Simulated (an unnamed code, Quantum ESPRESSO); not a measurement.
# MgS (Niningerite): phonons by linear response

How does MgS (Niningerite) vibrate, and is this structure a minimum?

Program: Quantum ESPRESSO 7.5. Level of theory: DFT LDA, scalar-relativistic, plane waves, PseudoDojo norm-conserving pseudopotentials. Values are calculated unless marked as measured.

### Step 1. The starting structure

The structure is cubic, space group Fm-3m (No. 225). The conventional cell has a = 5.203 Å, b = 5.203 Å, c = 5.203 Å, α = 90.00°, β = 90.00°, γ = 90.00°. Nearest to Mg lie 6 S at 2.60 Å. S has 6 Mg at 2.60 Å nearest. Farther neighbours, and contacts between anions beyond the nearest, are not listed.

Structure file:

```
CELL_PARAMETERS angstrom
-2.60165 0.00000 2.60165
0.00000 2.60165 2.60165
-2.60165 2.60165 0.00000
ATOMIC_POSITIONS crystal
Mg 0.00000 0.00000 0.00000
S 0.50000 0.50000 0.50000
```

### Step 2. A first look

Before anything dear is run, a loose run with smearing shows whether this is a metal and how far the cell is from rest.

The input, probe.in:

```
&CONTROL
  calculation = 'scf'
  prefix      = 'x'
  outdir      = './tmp'
  pseudo_dir  = './pseudo'
  tprnfor     = .true.
  tstress     = .true.
  verbosity   = 'high'
/
&SYSTEM
  ibrav       = 2
  celldm(1)   = 9.83281194
  nat         = 2
  ntyp        = 2
  ecutwfc     = 84.0
  occupations = 'smearing'
  smearing    = 'gaussian'
  degauss     = 0.01
/
&ELECTRONS
  conv_thr         = 1.0d-07
  mixing_beta      = 0.7
  electron_maxstep = 100
/
ATOMIC_SPECIES
 Mg     24.3050  Mg.upf
 S      32.0600  S.upf
ATOMIC_POSITIONS crystal
 Mg     0.000000000   0.000000000   0.000000000
 S      0.500000000   0.500000000   0.500000000
K_POINTS automatic
 6 6 6 0 0 0
```

Run with:

```bash
$ OMP_NUM_THREADS=1 mpirun -n 2 pw.x -nk 2 -in probe.in > probe.out
```

What it wrote:

```text
[banners, grids and lines that vanish by symmetry left out]
Program PWSCF v.7.5
     bravais-lattice index     =            2
     lattice parameter (alat)  =       9.8328  a.u.
[...]
kinetic-energy cutoff     =      84.0000  Ry
     charge density cutoff     =     336.0000  Ry
     scf convergence threshold =      1.0E-07
[...]
(   1   4   0   0   0   0   0)
[...]
48 Sym. Ops., with inversion, found
[...]
(     0          1          0      )
                  (     0          0          1      )
                  (  0.0000000  1.0000000  0.0000000 )
                  (  0.0000000  0.0000000  1.0000000 )
[...]
(     1          0         -1      )
                  (     0          0         -1      )
                  (  0.0000000 -1.0000000  0.0000000 )
                  (  0.0000000  0.0000000  1.0000000 )
[...]
(     0         -1          0      )
                  (  1.0000000  0.0000000  0.0000000 )
                  (  0.0000000 -1.0000000  0.0000000 )
[...]
(     0          1         -1      )
                  (     0          1          0      )
                  ( -1.0000000  0.0000000  0.0000000 )
                  (  0.0000000  1.0000000  0.0000000 )
[...]
number of k points=    16  Gaussian smearing, width (Ry)=  0.0100
[...]
End of self-consistent calculation
[...]
the Fermi energy is     7.9962 ev
!    total energy              =    -140.89756117 Ry
[...]
convergence has been achieved in   6 iterations
     atom    1 type  1   force =     0.00000000    0.00000000    0.00000000
     atom    2 type  2   force =     0.00000000    0.00000000    0.00000000
     Total force =     0.000000     Total SCF correction =     0.000000
          total   stress  (Ry/bohr**3)                   (kbar)     P=      -31.47
[...]
XML data file, charge density, pseudopotentials, collected wavefunctions

   JOB DONE.
```

Wall time 13 s (2 MPI ranks of Arm Neoverse N1, shared host); peak memory of a rank 0.06 GiB.

Read from the output:

```yaml
volume_per_atom: 17.61 Å³
pressure: -3.147 GPa
gap_on_the_k_mesh: 2.559 eV
```

A gap of 2.6 eV opens on this mesh, so the crystal is taken as an insulator; the start stands at -3.1 GPa.

### Step 3. Relaxation

The harmonic expansion starts where the forces on the atoms vanish, and stress shifts the frequencies, so cell and atoms are relaxed with tight thresholds.

The input, relax.in:

```
&CONTROL
  calculation   = 'vc-relax'
  prefix        = 'x'
  outdir        = './tmp'
  pseudo_dir    = './pseudo'
  tprnfor       = .true.
  tstress       = .true.
  forc_conv_thr = 2.0d-05
  etot_conv_thr = 1.0d-07
  nstep         = 40
/
&SYSTEM
  ibrav       = 2
  celldm(1)   = 9.83281194
  nat         = 2
  ntyp        = 2
  ecutwfc     = 84.0
  occupations = 'fixed'
  nbnd        = 10
/
&ELECTRONS
  conv_thr         = 1.0d-11
  mixing_beta      = 0.7
  electron_maxstep = 100
/
&IONS
/
&CELL
  press_conv_thr = 0.2
/
ATOMIC_SPECIES
 Mg     24.3050  Mg.upf
 S      32.0600  S.upf
ATOMIC_POSITIONS crystal
 Mg     0.000000000   0.000000000   0.000000000
 S      0.500000000   0.500000000   0.500000000
K_POINTS automatic
 6 6 6 0 0 0
```

Run with:

```bash
$ OMP_NUM_THREADS=1 mpirun -n 2 pw.x -nk 2 -in relax.in > relax.out
```

What it wrote:

```text
[banners, grids and lines that vanish by symmetry left out]
[banner, memory and clock lines left out]
Program PWSCF v.7.5

[...]
kinetic-energy cutoff     =      84.0000  Ry
     charge density cutoff     =     336.0000  Ry
     scf convergence threshold =      1.0E-11
[...]
energy convergence thresh.=      1.0E-07
     force convergence thresh. =      2.0E-05
     press convergence thresh. =      2.0E-01
                           (   1   4   0   0   0   0   0)
[...]
48 Sym. Ops., with inversion, found
[...]
number of k points=    16
[...]
End of self-consistent calculation
[...]
highest occupied, lowest unoccupied level (ev):     6.1712    8.7306
!    total energy              =    -140.89756118 Ry
[...]
convergence has been achieved in  10 iterations
     atom    1 type  1   force =     0.00000000    0.00000000    0.00000000
     atom    2 type  2   force =     0.00000000    0.00000000    0.00000000
     Total force =     0.000000     Total SCF correction =     0.000000
          total   stress  (Ry/bohr**3)                   (kbar)     P=      -31.55
[...]
number of bfgs steps    =   0
[...]
CELL_PARAMETERS (alat=  9.83281194)
[...]
ATOMIC_POSITIONS (crystal)
Mg               0.0000000000        0.0000000000        0.0000000000
S                0.5000000000        0.5000000000        0.5000000000
[...]
New effective cutoffs (rho, wfc):  338.45   84.89
[...]
End of self-consistent calculation
[...]
highest occupied, lowest unoccupied level (ev):     6.3588    8.9518
!    total energy              =    -140.89822718 Ry
[...]
convergence has been achieved in   6 iterations
     atom    1 type  1   force =     0.00000000   -0.00000000    0.00000000
     atom    2 type  2   force =     0.00000000    0.00000000    0.00000000
     Total force =     0.000000     Total SCF correction =     0.000000
          total   stress  (Ry/bohr**3)                   (kbar)     P=      -19.82
[...]
number of bfgs steps    =   1
[...]
CELL_PARAMETERS (alat=  9.83281194)
[...]
ATOMIC_POSITIONS (crystal)
Mg              -0.0000000000        0.0000000000       -0.0000000000
S                0.5000000000        0.5000000000        0.5000000000
[...]
New effective cutoffs (rho, wfc):  343.99   86.28
[...]
End of self-consistent calculation
[...]
highest occupied, lowest unoccupied level (ev):     6.6484    9.2915
!    total energy              =    -140.89862450 Ry
[...]
convergence has been achieved in   7 iterations
     atom    1 type  1   force =     0.00000000    0.00000000    0.00000000
     atom    2 type  2   force =    -0.00000000    0.00000000    0.00000000
     Total force =     0.000000     Total SCF correction =     0.000000
          total   stress  (Ry/bohr**3)                   (kbar)     P=       -0.57
[...]
number of bfgs steps    =   2
[...]
CELL_PARAMETERS (alat=  9.83281194)
ATOMIC_POSITIONS (crystal)
[...]
New effective cutoffs (rho, wfc):  344.15   86.32
[...]
End of self-consistent calculation
[...]
highest occupied, lowest unoccupied level (ev):     6.6570    9.3015
!    total energy              =    -140.89862480 Ry
[...]
convergence has been achieved in   5 iterations
     atom    1 type  1   force =     0.00000000   -0.00000000   -0.00000000
     atom    2 type  2   force =    -0.00000000    0.00000000    0.00000000
     Total force =     0.000000     Total SCF correction =     0.000000
          total   stress  (Ry/bohr**3)                   (kbar)     P=        0.02
[...]
number of bfgs steps    =   3
[...]
small trust_radius: resetting bfgs history
[...]
CELL_PARAMETERS (alat=  9.83281194)
ATOMIC_POSITIONS (crystal)
[...]
New effective cutoffs (rho, wfc):  344.15   86.32
[...]
End of self-consistent calculation
[...]
highest occupied, lowest unoccupied level (ev):     6.6568    9.3014
!    total energy              =    -140.89862480 Ry
[...]
convergence has been achieved in   3 iterations
     atom    1 type  1   force =     0.00000000    0.00000000    0.00000000
     atom    2 type  2   force =    -0.00000000    0.00000000    0.00000000
     Total force =     0.000000     Total SCF correction =     0.000000
          total   stress  (Ry/bohr**3)                   (kbar)     P=        0.01
[...]
bfgs converged in   5 scf cycles and   4 bfgs steps
     End of BFGS Geometry Optimization
     Final enthalpy           =    -140.8986248035 Ry
     File ./tmp/x.bfgs deleted, as requested
[...]
CELL_PARAMETERS (alat=  9.83281194)
[...]
ATOMIC_POSITIONS (crystal)
Mg              -0.0000000000       -0.0000000000       -0.0000000000
S                0.5000000000        0.5000000000        0.5000000000
[...]
Final scf calculation at the relaxed structure.
[...]
kinetic-energy cutoff     =      84.0000  Ry
     charge density cutoff     =     336.0000  Ry
     scf convergence threshold =      1.0E-13
[...]
press convergence thresh. =      2.0E-01
                           (   1   4   0   0   0   0   0)
[...]
48 Sym. Ops., with inversion, found
[...]
number of k points=    16
[...]
End of self-consistent calculation
[...]
highest occupied, lowest unoccupied level (ev):     6.6568    9.3014
!    total energy              =    -140.89861757 Ry
[...]
convergence has been achieved in  11 iterations
     atom    1 type  1   force =    -0.00000000    0.00000000   -0.00000000
     atom    2 type  2   force =     0.00000000    0.00000000    0.00000000
     Total force =     0.000000     Total SCF correction =     0.000000
          total   stress  (Ry/bohr**3)                   (kbar)     P=       -0.12
[...]
XML data file, charge density, pseudopotentials, collected wavefunctions
```

It took 74 s on 2 MPI ranks; peak memory of a rank 0.06 GiB; 2.1 min of CPU time.

Relaxation path:

| step | energy less that of the first step (eV) | largest force (eV/Å) | pressure (GPa) | volume (Å³) |
| --- | --- | --- | --- | --- |
| 1 | 0.0000 | 0.0000 | -3.16 | 35.22 |
| 2 | -0.0091 | 0.0000 | -1.98 | 34.66 |
| 3 | -0.0145 | 0.0000 | -0.06 | 33.82 |
| 4 | -0.0145 | 0.0000 | 0.00 | 33.80 |
| 5 | -0.0145 | 0.0000 | 0.00 | 33.80 |
| 6 | -0.0144 | 0.0000 | -0.01 | 33.80 |

| conventional cell, symmetrised | before | after | change |
| --- | --- | --- | --- |
| a (Å) | 5.203 | 5.132 | -1.4 % |
| b (Å) | 5.203 | 5.132 | -1.4 % |
| c (Å) | 5.203 | 5.132 | -1.4 % |
| volume (Å³/atom) | 17.61 | 16.90 | -4.0 % |

Final coordinates:

```
CELL_PARAMETERS angstrom
-2.56618 0.00000 2.56618
0.00000 2.56618 2.56618
-2.56618 2.56618 0.00000
ATOMIC_POSITIONS crystal
Mg 0.00000 0.00000 0.00000
S 0.50000 0.50000 0.50000
```

The last row of the table of steps is pw.x's closing run on a basis chosen anew for the final cell, so its energy can jump.

This step gave:

```yaml
volume_per_atom: 16.90 Å³
pressure: -0.01200 GPa
gap_on_the_k_mesh: 2.645 eV
```

The volume changes by -4.0 % from the cell with which this run began.

### Step 4. Ground state

Perturbation theory inherits every error of the wavefunctions, so the threshold is set near the limit of the arithmetic. With a gap, occupations are fixed, which also allows the response to an electric field.

The input, scf.in:

```
&CONTROL
  calculation = 'scf'
  prefix      = 'x'
  outdir      = './tmp'
  pseudo_dir  = './pseudo'
  tprnfor     = .true.
  tstress     = .true.
/
&SYSTEM
  ibrav       = 2
  celldm(1)   = 9.69874232
  nat         = 2
  ntyp        = 2
  ecutwfc     = 84.0
  occupations = 'fixed'
  nbnd        = 10
/
&ELECTRONS
  conv_thr         = 1.0d-12
  mixing_beta      = 0.7
  electron_maxstep = 100
/
ATOMIC_SPECIES
 Mg     24.3050  Mg.upf
 S      32.0600  S.upf
ATOMIC_POSITIONS crystal
 Mg     0.000000000   0.000000000   0.000000000
 S      0.500000000   0.500000000   0.500000000
K_POINTS automatic
 8 8 8 0 0 0
```

Run with:

```bash
$ OMP_NUM_THREADS=1 mpirun -n 2 pw.x -nk 2 -in scf.in > scf.out
```

What it wrote:

```text
[banners, grids and lines that vanish by symmetry left out]
[banner, memory and clock lines left out]
Program PWSCF v.7.5

[...]
kinetic-energy cutoff     =      84.0000  Ry
     charge density cutoff     =     336.0000  Ry
     scf convergence threshold =      1.0E-12
[...]
(   1   4   0   0   0   0   0)
[...]
48 Sym. Ops., with inversion, found
[...]
number of k points=    29
[...]
End of self-consistent calculation
[...]
highest occupied, lowest unoccupied level (ev):     6.6541    9.3012
!    total energy              =    -140.89886077 Ry
[...]
convergence has been achieved in  11 iterations
     atom    1 type  1   force =    -0.00000000   -0.00000000    0.00000000
     atom    2 type  2   force =     0.00000000    0.00000000   -0.00000000
     Total force =     0.000000     Total SCF correction =     0.000000
          total   stress  (Ry/bohr**3)                   (kbar)     P=       -0.43
[...]
XML data file, charge density, pseudopotentials, collected wavefunctions
```

Run time: 34 s. Hardware: 2 MPI ranks; peak memory of a rank 0.06 GiB.

Read from the output:

```yaml
pressure: -0.04300 GPa
gap_on_the_k_mesh: 2.647 eV
```

The cell stands at -0.043 GPa, close enough for phonons.

### Step 5. Phonons on a q mesh

Linear response treats each wavevector in the unit cell, with no supercell; the 4×4×4 mesh fixes the range of the force constants to be had.

The input, ph.in:

```
phonons
&INPUTPH
  prefix = 'x'
  outdir = './tmp'
  fildyn = 'x.dyn'
  tr2_ph = 1.0d-18
  epsil  = .true.
  ldisp  = .true.
  nq1    = 4
  nq2    = 4
  nq3    = 4
/
```

Run with:

```bash
$ OMP_NUM_THREADS=1 mpirun -n 2 ph.x -nk 2 -in ph.in > ph.out
```

What it wrote:

```text
[banners, grids and lines that vanish by symmetry left out]
[banner, memory and clock lines left out]
Program PHONON v.7.5

[...]
(   1   4   0   0   0   0   0)
[...]
(   8 q-points):
[...]
kinetic-energy cut-off    =      84.0000  Ry
     charge density cut-off    =     336.0000  Ry
     convergence threshold     =      1.0E-18
[...]
(   1   4   0   0   0   0   0)
[...]
q = (   0.0000000   0.0000000   0.0000000 )
     49 Sym.Ops. (with q -> -q+G )
     G cutoff =  800.5904  (  23589 G-vectors)     FFT grid: ( 45, 45, 45)
     number of k points=    29
[...]
Mode symmetry, O_h (m-3m)  point group:
     Dielectric constant
[...]
End of electric fields calculation
          Dielectric constant in cartesian axis
          (       5.647307292       0.000000000       0.000000000 )
          (       0.000000000       5.647307292       0.000000000 )
          (       0.000000000       0.000000000       5.647307292 )
          Effective charges (d Force / dE) in cartesian axis without acoustic sum rule applied (asr)
           atom    1  Mg    Mean Z*:        2.30212
      Ex  (        2.30212        0.00000        0.00000 )
      Ey  (        0.00000        2.30212       -0.00000 )
      Ez  (        0.00000       -0.00000        2.30212 )
           atom    2  S     Mean Z*:       -2.31443
      Ex  (       -2.31443       -0.00000       -0.00000 )
      Ey  (        0.00000       -2.31443        0.00000 )
      Ez  (       -0.00000        0.00000       -2.31443 )
          Effective charges Sum: Mean:       -0.01231
[...]
Effective charges (d Force / dE) in cartesian axis with asr applied:
           atom    1  Mg    Mean Z*:        2.30828
[...]
atom    2  S     Mean Z*:       -2.30828
[...]
Representation #   1 modes #   1   2   3
[...]
End of self-consistent calculation
     Convergence has been achieved
     Representation #   2 modes #   4   5   6
[...]
End of self-consistent calculation
     Convergence has been achieved
[...]
Dielectric constant in cartesian axis
          (       5.647307292       0.000000000       0.000000000 )
          (       0.000000000       5.647307292       0.000000000 )
          (       0.000000000       0.000000000       5.647307292 )
          Effective charges (d Force / dE) in cartesian axis without acoustic sum rule applied (asr)
           atom    1  Mg    Mean Z*:        2.30212
      Ex  (        2.30212        0.00000        0.00000 )
      Ey  (        0.00000        2.30212       -0.00000 )
[...]
q = (    0.000000000   0.000000000   0.000000000 )
     freq (    1) =       0.082166 [THz] =       2.740777 [cm-1]
     freq (    2) =       0.082166 [THz] =       2.740777 [cm-1]
     freq (    3) =       0.082166 [THz] =       2.740777 [cm-1]
     freq (    4) =       7.530852 [THz] =     251.202168 [cm-1]
     freq (    5) =       7.530852 [THz] =     251.202168 [cm-1]
     freq (    6) =       7.530852 [THz] =     251.202168 [cm-1]
     Mode symmetry, O_h (m-3m)  point group:
     freq (   1-   3) =          2.7  [cm-1]   --> T_1u G_15  G_4- I
     freq (   4-   6) =        251.2  [cm-1]   --> T_1u G_15  G_4- I
[...]
Mode symmetry, C_3v (3m)   point group:
[...]
Representation #   1 mode #   1
[...]
End of self-consistent calculation
     Convergence has been achieved
     Representation #   2 mode #   2
[...]
End of self-consistent calculation
     Convergence has been achieved
     Representation #   3 modes #   3   4
     Convergence has been achieved
     Representation #   4 modes #   5   6
     Convergence has been achieved
[...]
q = (   -0.250000000   0.250000000  -0.250000000 )
     freq (    1) =       3.544177 [THz] =     118.221008 [cm-1]
     freq (    2) =       3.544177 [THz] =     118.221008 [cm-1]
     freq (    3) =       5.906303 [THz] =     197.013059 [cm-1]
     freq (    4) =       7.193091 [THz] =     239.935702 [cm-1]
     freq (    5) =       7.193091 [THz] =     239.935702 [cm-1]
     freq (    6) =      11.822437 [THz] =     394.354038 [cm-1]
     Mode symmetry, C_3v (3m)   point group:
     freq (   1-   2) =        118.2  [cm-1]   --> E    L_3
     freq (   3-   3) =        197.0  [cm-1]   --> A_1  L_1
     freq (   4-   5) =        239.9  [cm-1]   --> E    L_3
     freq (   6-   6) =        394.4  [cm-1]   --> A_1  L_1
[...]
Mode symmetry, D_3d (-3m)  point group:
[...]
Representation #   1 mode #   1
     Convergence has been achieved
     Representation #   2 modes #   2   3
     Convergence has been achieved
     Representation #   3 mode #   4
     Convergence has been achieved
     Representation #   4 modes #   5   6
[...]
End of self-consistent calculation
     Convergence has been achieved
[...]
q = (    0.500000000  -0.500000000   0.500000000 )
     freq (    1) =       5.549694 [THz] =     185.117855 [cm-1]
     freq (    2) =       5.549694 [THz] =     185.117855 [cm-1]
     freq (    3) =       6.290875 [THz] =     209.841005 [cm-1]
     freq (    4) =       6.290875 [THz] =     209.841005 [cm-1]
     freq (    5) =       8.970306 [THz] =     299.217191 [cm-1]
     freq (    6) =      11.016053 [THz] =     367.455990 [cm-1]
     Mode symmetry, D_3d (-3m)  point group:
     freq (   1-   2) =        185.1  [cm-1]   --> E_g  L_3
     freq (   3-   4) =        209.8  [cm-1]   --> E_u  L_3'
     freq (   5-   5) =        299.2  [cm-1]   --> A_1g L_1
     freq (   6-   6) =        367.5  [cm-1]   --> A_2u L_2'
[...]
Mode symmetry, C_4v (4mm)  point group:
[...]
Representation #   1 mode #   1
[...]
End of self-consistent calculation
     Convergence has been achieved
     Representation #   2 mode #   2
[...]
iter #   2   av.it.:  10.9
      thresh= 2.315E-03 alpha_mix =  0.700 |ddv_scf|^2 =  2.399E-03
```

Wall time 63 min (2 MPI ranks); 2.1 h of CPU time.

The run was cut off at its time limit.

[end of part 1 of 2]

[Long decimals in the printed logs are rounded to 6 places.]

[Host names, launcher messages, clock columns and parts of forces and stress are left out of these logs.]

[Logs are printed without paths, hosts, clocks, repeated set-up lines and the standing remarks that a program may print on its own settings, such as how far it seeks lower states.]

[Hosts, paths, dates, database ids (printed as entryN), source tags and the programs' standing remarks are cut or masked in the printed files.]

[Where Elk ran, warnings of its patched build on accuracy (core leakage, angular cutoffs, spin-orbit splittings, empty states, lower magnetic states) are left out.]

[Sessions in which a second program contradicted a gradient-corrected response are left out of this set, so agreement between programs is selected.]
